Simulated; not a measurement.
## 1T-NbS2 under 1T-PbCl2, AA: dipole of the cell against applied field, fitted and tested on a withheld row

System: 1T-NbS2 under 1T-PbCl2, AA, 2 S, 1 Nb, 2 Cl and 1 Pb in the cell. Cell as run: a = 3.674, b = 3.674, c = 27.583 Å, angles 90.0, 90.0, 120.0°, 6 atoms. From the study “Stack of 1T-NbS2 under 1T-PbCl2, unshifted in a perpendicular field”.

Method: plane-wave DFT, r2SCAN-D4, built-in PAW; response to a field along the normal, atoms held. The program's warnings: stability check not made and xc potential rough in thin density. There is no gap over 0.03 eV, with or without the field. For an open d or f shell that can be the fault of a semilocal functional without a Hubbard term. Spin-orbit coupling is left out, which matters for the bands of elements this heavy.

Results; the value marked ? is withheld:

```csv
applied field (V/Å),dipole of the cell (e·Å)
-0.05,-0.0253
0,0.0058
0.05,?
0.1,0.0679
0.2,0.1301
0.3,0.1923
```

Q: What dipole of the cell should the row at applied field = 0.05 V/Å hold? Fit a suitable law to the other rows.

**Law.** In a weak field the induced dipole is proportional to the field, so the points should lie on a straight line whose intercept is the permanent dipole. In symbols, p = c0 + c1 F, with dipole of the cell in e·Å.

**Fit.** Least squares on 5 rows: the means are 0.11 for F and 0.07416 for the value; the sums about the means are Sxx = 0.082 and Sxy = 0.050977. So c1 = Sxy/Sxx = 0.621671 and c0 = 0.07416 − c1 × 0.11 = 0.0057762.

```csv
applied field (V/Å),computed,fit,computed − fit
-0.05,-0.0253,-0.02531,0.00001
0,0.0058,0.00578,0.00002
0.1,0.0679,0.06794,-0.00004
0.2,0.1301,0.13011,-0.00001
0.3,0.1923,0.19228,0.00002
```

The slope, 0.622 e Å²/V, is the response of the cell; times 14.40 eV Å it is a polarisability volume α of 8.95 Å³. Over the cell's area of 11.69 Å², 4πα/A = 9.62 Å, which in a slab model is d (1 − 1/ε).

**Prediction.** At applied field = 0.05 V/Å the law predicts 0.03686 e·Å. The computed value is 0.0368 e·Å, within one unit of its last digit of the prediction. The row lies between fitted rows, so this is an interpolation. The miss is of the size of the rounding of the printed values.

Wall times in the study that this comes from, which may hold more runs than are used here (r2SCAN-D4, spin-polarised, NbPbS2Cl2, 6 atoms, k-mesh 18×18×1, cutoff 500 eV), all on 4 threads of Arm Neoverse V1, shared host:

| run | runs | wall time |
| --- | --- | --- |
| SCF, bands and DOS | 2 | 1.9 to 2.2 min each |
| SCF and bands | 4 | 1.7 to 1.9 min each |

[Logs are printed without paths, hosts, clocks, repeated set-up lines and the standing remarks that a program may print on its own settings, such as how far it seeks lower states.]

[Hosts, paths, dates, database ids (printed as entryN), source tags and the programs' standing remarks are cut or masked in the printed files.]

[Maps of the electrostatic potential energy from the program leave out the sawtooth potential of an applied field or a dipole correction, so their vacuum need not be flat; planar profiles and work functions include it.]
